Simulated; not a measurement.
# Charge trapping in a frame of liquid ZrO2 from 3073 K (114 atoms), part 2 of 4

Does an extra electron or hole in a frame of liquid ZrO2 from 3073 K (114 atoms) stay spread out, or do the atoms trap it?

Kohn-Sham DFT, r2SCAN, PAW (set soft_2), plane waves.

The cell: 76 O and 38 Zr. The network of bonds at the start is that of the classical potential that made the cell. Sampling is at Γ alone, for a cell whose shortest periodic width is 12 Å. The liquid is relaxed first.

So far. Step 2 (Single point at the start): The r.m.s. force at the start is 1.5 eV/Å. Step 3 (Relaxation): The relaxation converged after 25 steps, 38.0 eV below its start, with a largest force component of 0.030 eV/Å.

## (4) Single point at the relaxed geometry

The electronic structure is read at the final geometry, in a run of its own.

Input file input.yaml:

```yaml
crystal:
  lattice:
    - [11.82667, 0.0, 0.0]
    - [0.0, 11.82667, 0.0]
    - [0.0, 0.0, 11.82667]
  atoms:
    - { symbol: O, position: [0.67187, 0.6954, 0.38373] }
    - { symbol: O, position: [0.58181, 0.91504, 0.89133] }
    - { symbol: O, position: [0.15401, 0.28425, 0.0084] }
    - { symbol: O, position: [0.39323, 0.56838, 0.06309] }
    - { symbol: O, position: [0.21641, 0.16258, 0.60093] }
    - { symbol: O, position: [0.56383, 0.68919, 0.16077] }
    [... 102 atom lines left out ...]
    - { symbol: Zr, position: [0.60711, 0.76254, 0.79647] }
    - { symbol: Zr, position: [0.03664, 0.17714, 0.05577] }
    - { symbol: Zr, position: [0.34082, 0.01605, 0.13507] }
    - { symbol: Zr, position: [0.7802, 0.18363, 0.92362] }
    - { symbol: Zr, position: [0.25396, 0.09612, 0.44307] }
    - { symbol: Zr, position: [0.1268, 0.38328, 0.34775] }
kpoints:
  mp_grid: { grid: [1, 1, 1] }
hamiltonian:
  xc: r2scan
scf:
  occupations: { method: fermi_dirac, width: 0.265 }
output:
  forces: true
  stress: true
  populations: true
  dos:
    method: { smearing: { sigma: 0.15 } }
    de: 0.1
    projected: { site_lists: { O: [O], Zr: [Zr] } }
  eigenvalues: true
  write_density: true
  write_potential: true
  volumetric_format: npy
```

The run is started by

```console
$ dft run input.yaml --threads 4 --pin off --max-ram 15872MiB --backend cpu --events-out ev --progress --plain --runs-dir out
```

Numbers of over 12 decimals in the logs are rounded to 6 here.

What it wrote:

```text
[...]
Crystal: 114 atoms, lattice volume = 1654.198 Å³
Basis set: ecut = 500 eV, 41923 PW (Γ), exchange–correlation on 360×360×360 points (64 copies of the dense FFT grid, shifted against one another)
Bands: 609, of which v1, the nominal top of the filled ones, is band 456 counted from 1 (455 counted from 0)
Symmetry: 1 space group operations
[...]
k-points: 1
[...]
SCF iter   1: F=—  HF=-202819.756990 eV  |F-HF|=—  |Δ(HF+E_count)|=         —  Δρ=1.44e-2  dr2=4.46e0  dr2_τ=6.63e0  ethr=1.77e-3  ⟨swp⟩=5.0  Hψ=2134  notcnv=0
[...]
SCF iter  11: F=-202821.247842 eV  HF=-202821.247842 eV  |F-HF|=3.70e-8  |Δ(HF+E_count)|=   7.69e-8  Δρ=1.08e-6  dr2=2.83e-8  dr2_τ=2.05e-9  ethr=1.10e-11  ⟨swp⟩=7.0  Hψ=3612  notcnv=0
SCF 1 converged in 11 iterations: F = -202821.247842 eV  dr2 = 2.83e-8
[...]
SCF converged after 11 iterations
Free energy (F): -202821.247842 eV
[...]
Internal energy: -202821.197783 eV  (E = F + TS)
E sigma→0 (E₀):  -202821.222813 eV
Entropy (-TS):   -0.050059 eV (-0.439 meV/atom)
Fermi energy:    9.095684 eV
[...]
--- Forces (eV/Å), atoms counted from 1 ---
  atom   1  O      0.00250524     0.00218726     0.00182705
  atom   2  O     -0.00374237     0.00164282    -0.00211933
  atom   3  O      0.01326211     0.00389262    -0.00679942
  atom   4  O      0.00110668     0.00048530     0.00012219
  atom   5  O      0.00576152     0.00361346     0.00231872
  atom   6  O     -0.00026474    -0.00494975    -0.00136871
  atom   7  O     -0.00513110     0.00591268    -0.00139351
  atom   8  O      0.00305751     0.00416073    -0.00320509
  atom   9  O     -0.00085719     0.00090129     0.00205844
  atom  10  O      0.00096643     0.00367969     0.00556491
  atom  11  O      0.00523442    -0.00241394     0.00014953
  atom  12  O      0.00426686     0.00159540    -0.00612178
  atom  13  O     -0.00469296     0.00349162    -0.00696733
  atom  14  O     -0.00013029    -0.00661891    -0.00307128
[...]
atom 113  Zr     0.00296501     0.00001844    -0.00486253
  atom 114  Zr    -0.01389791     0.01898643     0.01960968
  max |Σ_I F_I| component: 1.13e-4 eV/Å
--- Stress (GPa, compression-positive) ---
       -8.016015      -0.244708       0.124289
       -0.244709      -6.227477       0.678629
        0.124289       0.678629      -3.638356
  P = ⅓ Tr σ = -5.9606 GPa (-59.606 kbar)
--- Band table (eV) ---
[...]
--- Löwdin populations: 114 sites ---
  site symbol       q [e]
     0      O      6.6640
     1      O      6.7512
     2      O      6.6644
[...]
113     Zr     10.4137
  spilling = 0.004663 (of n_electrons = 912.000000)
```

Elapsed: 2.4 min, on 4 threads of Arm Neoverse V1, shared host; peak memory 5.3 GiB; 9.3 min of CPU time.

Read from the output:

| Item | Value |
| --- | --- |
| free energy | -202821.2478 eV |
| free energy per atom | -1779.1338 eV/atom |
| SCF cycles | 11 |
| pressure | -5.961 GPa |
| r.m.s. force component | 0.00809 eV/Å |
| longest force | 0.03315 eV/Å |
| Fermi energy | 9.096 eV |
| gap (highest filled to lowest empty level) | 3.812 eV |
| spilling of the projection | 0.004663 |

Löwdin charges by element and coordination (they lack the spilled electrons, 0.037 e an atom on average):

| element | coordination | atoms | mean charge (e) | spread | least | most |
| --- | --- | --- | --- | --- | --- | --- |
| O | all | 76 | -0.718 | 0.0416 | -0.799 | -0.626 |
| O | 2 | 12 | -0.678 | 0.0325 | -0.754 | -0.631 |
| O | 3 | 51 | -0.719 | 0.0383 | -0.796 | -0.626 |
| O | 4 | 13 | -0.753 | 0.0272 | -0.799 | -0.683 |
| Zr | all | 38 | 1.55 | 0.0277 | 1.48 | 1.61 |
| Zr | 5 | 9 | 1.55 | 0.0326 | 1.48 | 1.59 |
| Zr | 6 | 21 | 1.55 | 0.0241 | 1.49 | 1.58 |
| Zr | 7 | 6 | 1.55 | 0.0337 | 1.51 | 1.61 |
| Zr | 8 | 2 | 1.54 | 0.009 | 1.53 | 1.55 |

States in the cell by windows of 1 eV, zero at the Fermi level; the larger projections on atomic orbitals stand beside the total:

| from (eV) | to (eV) | total | O p | Zr d |
| --- | --- | --- | --- | --- |
| -10 | -8 | 0.0 | 0.0 | 0.0 |
| -8 | -7 | 0.4 | 0.3 | 0.1 |
| -7 | -6 | 49.8 | 34.7 | 12.7 |
| -6 | -5 | 104.3 | 76.0 | 23.9 |
| -5 | -4 | 103.1 | 82.5 | 15.9 |
| -4 | -3 | 116.0 | 101.8 | 10.0 |
| -3 | -2 | 79.8 | 73.9 | 3.9 |
| -2 | -1 | 2.5 | 2.4 | 0.1 |
| -1 | 1 | 0.0 | 0.0 | 0.0 |
| 1 | 2 | 5.2 | 0.5 | 4.2 |
| 2 | 3 | 65.5 | 6.4 | 54.0 |
| 3 | 4 | 92.2 | 11.8 | 72.4 |
| 4 | 5 | 79.8 | 12.8 | 56.5 |

Between -26 and -10 eV lie 152 more states.

The stored curve holds about 608 of the 912 electrons; the rest, give or take the few that broadening carries across the Fermi level, lie in deeper levels below its range.

The levels nearest the highest filled one (over half full), pooled over k-points and spins:

| level less the highest filled one (eV) | occupation |
| --- | --- |
| -0.247 | 2 |
| -0.212 | 2.00 |
| -0.163 | 2.00 |
| -0.145 | 2.00 |
| -0.0639 | 2.00 |
| 0 | 2.00 |
| 3.81 | 0.002 |
| 3.93 | 0.001 |
| 3.98 | 0.001 |
| 4.05 | 0.001 |
| 4.07 | 0.001 |
| 4.14 | 0.001 |

Valence density in the ac plane at fractional y = 0.297, with atoms of O and Zr within 0.2 Å of it. It is the smooth field of the valence electrons, not physical close to the nuclei.

Values in e/Å³, 13 rows by 16 columns, each cell a mean:
```
0.2 0.4 1.7 0.6 0.1 0.1 1.1 1.6 0.2 0.0 0.0 0.0 0.1 0.4 3.6 2.9
0.1 0.1 0.1 0.0 0.0 0.1 0.9 1.1 0.2 0.1 0.1 0.2 0.5 0.3 0.8 0.7
0.6 0.6 0.1 0.0 0.0 0.2 0.7 0.4 0.1 0.1 0.1 0.3 0.7 0.2 0.4 0.8
0.5 0.6 0.1 0.0 0.2 1.8 1.8 0.3 0.2 0.2 0.0 0.0 0.1 0.3 0.7 0.4
0.1 0.1 0.0 0.1 0.4 2.9 2.9 0.6 3.6 2.7 0.2 0.0 0.1 1.6 5.0 0.9
0.2 0.1 0.0 0.0 0.1 0.3 0.3 0.2 1.6 1.3 0.2 0.0 0.1 0.4 1.0 0.3
2.7 0.5 0.0 0.0 0.1 0.0 0.0 0.1 0.2 0.2 0.2 0.4 0.9 0.3 0.1 0.9
3.2 0.7 0.2 0.4 1.2 0.4 0.1 0.7 3.6 1.1 0.1 0.6 1.7 0.4 0.1 1.0
0.2 0.3 0.3 0.4 1.3 0.6 0.7 0.8 2.7 0.8 0.1 0.1 0.1 0.1 0.0 0.1
0.2 0.1 0.1 0.1 0.2 1.4 3.7 1.9 0.2 0.1 0.0 0.0 0.0 0.0 0.0 0.1
0.2 0.1 0.0 0.1 0.1 0.5 1.8 0.7 0.1 0.0 0.0 0.0 0.0 0.0 0.0 0.2
0.1 0.1 0.3 0.1 0.1 1.4 3.0 0.4 0.0 0.0 0.0 0.0 0.0 0.0 0.0 0.0
0.1 0.8 4.1 1.3 0.1 1.3 2.9 0.5 0.0 0.0 0.0 0.0 0.0 0.1 0.4 0.4
```
Columns run along a (11.8 Å), rows up along c (11.8 Å). Atoms in or near the plane, at fractional coordinates: O at (0.15, 0.01), O at (0.38, 0.07), O at (0.53, 0.38), O at (0.89, 0.64), O at (0.55, 0.62), O at (0.92, 0.95), O at (0.02, 0.45), Zr at (0.40, 0.25), Zr at (0.37, 0.67).

Electrostatic potential energy in the ac plane at fractional y = 0.297, with atoms of O and Zr within 0.2 Å of it. With pseudopotentials it is smooth inside the atoms' cores, unlike the true potential.

Ten even steps from '0' (-38 eV) to '9' (14 eV), each cell a mean:
```
999853699998753367899999888984126
999999999998620047899999888884126
999999999998742357999999888998778
899999999999877788999999988988777
788999999999888999999999989987545
777899999887778999999999999987655
889999998741125899999999999998777
899999998610003787679999999963478
888999998720004761028999999820168
888999999864357872138999999963588
888999999988888998888889999999998
789999999999999999877789999999998
116999999999999999887889757999984
116888999899999974588899635999984
778777885479999820169999989999999
987666887678777852489999999999999
998777899985212588999999999999999
999888999872000268999999999999999
999999999873000278999999999999999
999999999987434689999999999999999
999999999998778999999999999999999
989999999995126999999999999999999
889854699994015999999999999999999
999610289998667788999999999999889
```
Columns run along a (11.8 Å; values clipped at the 3rd and 97th percentile), rows up along c (11.8 Å). Atoms in or near the plane, at fractional coordinates: O at (0.15, 0.01), O at (0.38, 0.07), O at (0.53, 0.38), O at (0.89, 0.64), O at (0.55, 0.62), O at (0.92, 0.95), O at (0.02, 0.45), Zr at (0.40, 0.25), Zr at (0.37, 0.67).

Filled and empty levels are parted by 3.81 eV (at Γ alone); a semilocal functional tends to put such gaps too low. In a disordered cell it changes from sample to sample and from frame to frame. Mean Löwdin charges: O -0.72, Zr +1.55 e (they miss 0.47 % of the electrons, so they add up to more than the cell's charge). The largest share in the top eV of filled states is O p (94 % of the projected weight), and in the lowest eV of empty states Zr d (85 % of the projected weight).

## (5) An extra electron, atoms held

The electron count changes by one with the atoms held: a vertical process, on a uniform background, with spin and a narrow Fermi–Dirac smearing. Its energy against the neutral cell hangs on the program's zero of potential.

input.yaml, the sections that differ from step 4:

```yaml
crystal:
  lattice:
    - [11.82667, 0.0, 0.0]
    - [0.0, 11.82667, 0.0]
    - [0.0, 0.0, 11.82667]
  atoms:
    [... the 114 atom lines of step 4 ...]
total_charge: -1
scf:
  occupations: { method: fermi_dirac, width: 0.01 }
  lower_state_search: "off"
magnetization:
  spin_polarized: true
  initial_magnetization: 1
# kpoints, hamiltonian, output: as in step 4
```

What it wrote:

```text
[...]
Crystal: 114 atoms, lattice volume = 1654.198 Å³
Basis set: ecut = 500 eV, 41923 PW (Γ), exchange–correlation on 360×360×360 points (64 copies of the dense FFT grid, shifted against one another)
Bands: 571, of which v1, the nominal top of the filled ones, is band 457 counted from 1 (456 counted from 0)
Symmetry: 1 space group operations
[...]
k-points: 1
[...]
Starting moments: Σ|m| = 1 μB on 114 of 114 sites
[...]
SCF iter   1: F=-202789.968697 eV  HF=-202813.154621 eV  |F-HF|=2.32e1  |Δ(HF+E_count)|=         —  Δρ=2.82e-2 (↑2.78e-2 ↓2.82e-2)  dr2=6.44e1  dr2_τ=2.74e0  dr2_m=3.93e-2  M=1.000 μB ∫|m|=1.056 μB  β_m=1.00  ethr=3.10e-3  ⟨swp⟩=5.0  Hψ=3786  notcnv=0  defer=168
[...]
spin=Collinear: Resta preconditioning applied to the charge; magnetization (m = ρ↑ − ρ↓) channel mixes plain (no charge-response kernel on spin).
SCF iter   2: F=-202803.414080 eV  HF=-202807.510507 eV  |F-HF|=4.10e0  |Δ(HF+E_count)|=         —  Δρ=2.00e-2 (↑1.99e-2 ↓2.00e-2)  dr2=3.00e1  dr2_τ=3.63e-1  dr2_m=7.88e-3  M=1.000 μB ∫|m|=1.093 μB  β_m=0.30  ethr=3.10e-3  ⟨swp⟩=3.0  Hψ=1951  notcnv=0  defer=209
[...]
SCF iter   8: F=-202810.241107 eV  HF=-202810.231980 eV  |F-HF|=9.13e-3  |Δ(HF+E_count)|=   2.75e-2  Δρ=5.00e-4 (↑4.59e-4 ↓5.00e-4)  dr2=1.62e-2  dr2_τ=2.39e-4  dr2_m=9.74e-4  M=1.000 μB ∫|m|=1.114 μB  β_m=1.20  ethr=7.85e-6  ⟨swp⟩=7.0  Hψ=2091  notcnv=0  defer=195
[...]
spin-set hold released at iteration 8 (site moments contracting): the magnetisation degrees of freedom join the quasi-Newton model from the next iteration; the mixer history was flushed
SCF iter   9: F=-202810.242685 eV  HF=-202810.238217 eV  |F-HF|=4.47e-3  |Δ(HF+E_count)|=   6.24e-3  Δρ=3.82e-4 (↑3.82e-4 ↓3.17e-4)  dr2=1.31e-2  dr2_τ=1.25e-4  dr2_m=2.54e-4  M=1.000 μB ∫|m|=1.139 μB  β_m=1.20  ethr=1.77e-6  ⟨swp⟩=3.0  Hψ=2070  notcnv=0  defer=195  κ⁻¹=1.0e0(r=1)
SCF iter  10: F=-202810.243046 eV  HF=-202810.240145 eV  |F-HF|=2.90e-3  |Δ(HF+E_count)|=   1.93e-3  Δρ=3.11e-4 (↑3.11e-4 ↓2.66e-4)  dr2=1.10e-2  dr2_τ=6.52e-5  dr2_m=6.92e-5  M=1.000 μB ∫|m|=1.144 μB  β_m=1.20  ethr=1.43e-6  ⟨swp⟩=2.0  Hψ=973  notcnv=0  defer=195  κ⁻¹=5.6e-2(r=2)
[...]
SCF iter  25: F=-202810.247322 eV  HF=-202810.247322 eV  |F-HF|=1.33e-8  |Δ(HF+E_count)|=   1.29e-7  Δρ=9.84e-7 (↑9.84e-7 ↓5.62e-7)  dr2=8.23e-8  dr2_τ=6.99e-10  dr2_m=3.35e-9  M=1.000 μB ∫|m|=1.157 μB  β_m=1.20  ethr=1.10e-11  ⟨swp⟩=19.5  Hψ=8369  notcnv=0  κ⁻¹=2.6e-5(r=8)
SCF iter  26: F=-202810.247322 eV  HF=-202810.247322 eV  |F-HF|=8.73e-10  |Δ(HF+E_count)|=   2.34e-8  Δρ=4.13e-7 (↑4.13e-7 ↓3.26e-7)  dr2=1.55e-8  dr2_τ=1.36e-10  dr2_m=4.52e-10  M=1.000 μB ∫|m|=1.157 μB  ethr=9.02e-12  ⟨swp⟩=6.0  Hψ=6405  notcnv=0
SCF 1 converged in 26 iterations: F = -202810.247322 eV  dr2 = 1.55e-8
[...]
this state was not tested for a lower state beside it, because the mixer in use, unlike msr1, does not test its closes by its own steps (another_mixer; see scf.mixing.algorithm and scf.lower_state_search)
SCF converged after 26 iterations
Magnetization: 0.9999 μB (457.0000 up, 456.0000 down)
Absolute magnetization: 1.1688 μB (∫|ρ↑−ρ↓|, with the PAW one-centre terms)
[...]
Per-site moments (μB) at R_I (Å): [(0.000258488, 0.808360), (-0.000188942, 0.878306), (5.1741246106768995e-5, 0.808893), (0.000326746, 0.881560), (-0.0032404, [...]
Free energy (F): -202810.247322 eV
[...]
Internal energy: -202810.246267 eV  (E = F + TS)
E sigma→0 (E₀):  -202810.246795 eV
Entropy (-TS):   -0.001055 eV (-0.009 meV/atom)
Fermi energy:    11.069068 eV
[...]
Σ components = -202810.247322   (vs F -202810.247322, Δ=0.00e0)
--- Forces (eV/Å), atoms counted from 1 ---
  atom   1  O     -0.00860094     0.00239187    -0.04782898
  atom   2  O      0.21959373    -0.16529550     0.16940439
  atom   3  O      0.03022153     0.09010976     0.04255557
  atom   4  O     -0.00697969     0.02048334     0.04375028
[...]
atom 114  Zr     0.07464115    -0.11466690     0.03865002
  max |Σ_I F_I| component: 6.29e-5 eV/Å
--- Stress (GPa, compression-positive) ---
       -7.984886      -0.231639       0.094394
       -0.231639      -6.376960       0.638519
        0.094394       0.638519      -3.758176
  P = ⅓ Tr σ = -6.0400 GPa (-60.400 kbar)
--- Band table (eV) ---
[...]
--- Löwdin populations: 114 sites ---
  site symbol       q [e]    m [muB]
     0      O      6.6688     0.0003
     1      O      6.7549    -0.0004
     2      O      6.6645    -0.0000
[...]
113     Zr     10.4388     0.0415
  spilling = 0.004692 (of n_electrons = 913.000000)
```

Run time: 8.7 min. Hardware: 4 threads; peak memory 7.8 GiB.

The program notes that the stability of the SCF solution was not settled.

An extra electron, atoms held: the energy stands 11.0 eV above that of the reference, with a moment of 1.00 μB.

The levels nearest the highest filled one (over half full), pooled over k-points and spins:

| level less the highest filled one (eV) | occupation |
| --- | --- |
| -3.95 | 1 |
| -3.86 | 1 |
| -3.86 | 1 |
| 0 | 0.991 |
| 0.0936 | 0.009 |
| 0.150 | 0 |
| 0.155 | 0 |
| 0.167 | 0 |

Spin density in the ac plane at fractional y = 0.297, with atoms of O and Zr within 0.2 Å of it.

Ten even steps from '0' (-0.43 × 1e-2 e/Å³) to '9' (3.06 × 1e-2 e/Å³), each cell a mean:
```
111111111111169412222223333210111
111111111111158312211122332110111
111111111111111122111111111111111
221111111111111111111111111111111
221111111111111111111111111111111
111111111112111111111111111111111
111111111138423211111111111111111
111111111124356211011111111111111
111111111243222110001111111132211
111111111111121110111111111121111
111111111111222111111111111111111
111111111111111111111111111111111
001111111111111111111111111111111
101111111111111111111111111111111
111232111111111110011111111111111
111123111111111110011111111111111
111111111111111111111111111111111
111111111111111111111111111111111
111111111111221111111111111111111
111111111111321111111111111111111
111111111111111111111111111111111
111111111110001111111111111111111
111111111111000111111111111111111
111111111111111111111222222111111
```
Columns run along a (11.8 Å), rows up along c (11.8 Å). Atoms in or near the plane, at fractional coordinates: O at (0.15, 0.01), O at (0.38, 0.07), O at (0.53, 0.38), O at (0.89, 0.64), O at (0.55, 0.62), O at (0.92, 0.95), O at (0.02, 0.45), Zr at (0.40, 0.25), Zr at (0.37, 0.67).

[end of part 2 of 4]

[Logs are printed without paths, hosts, clocks, repeated set-up lines and the standing remarks that a program may print on its own settings, such as how far it seeks lower states.]

[Hosts, paths, dates, database ids (printed as entryN), source tags and the programs' standing remarks are cut or masked in the printed files.]
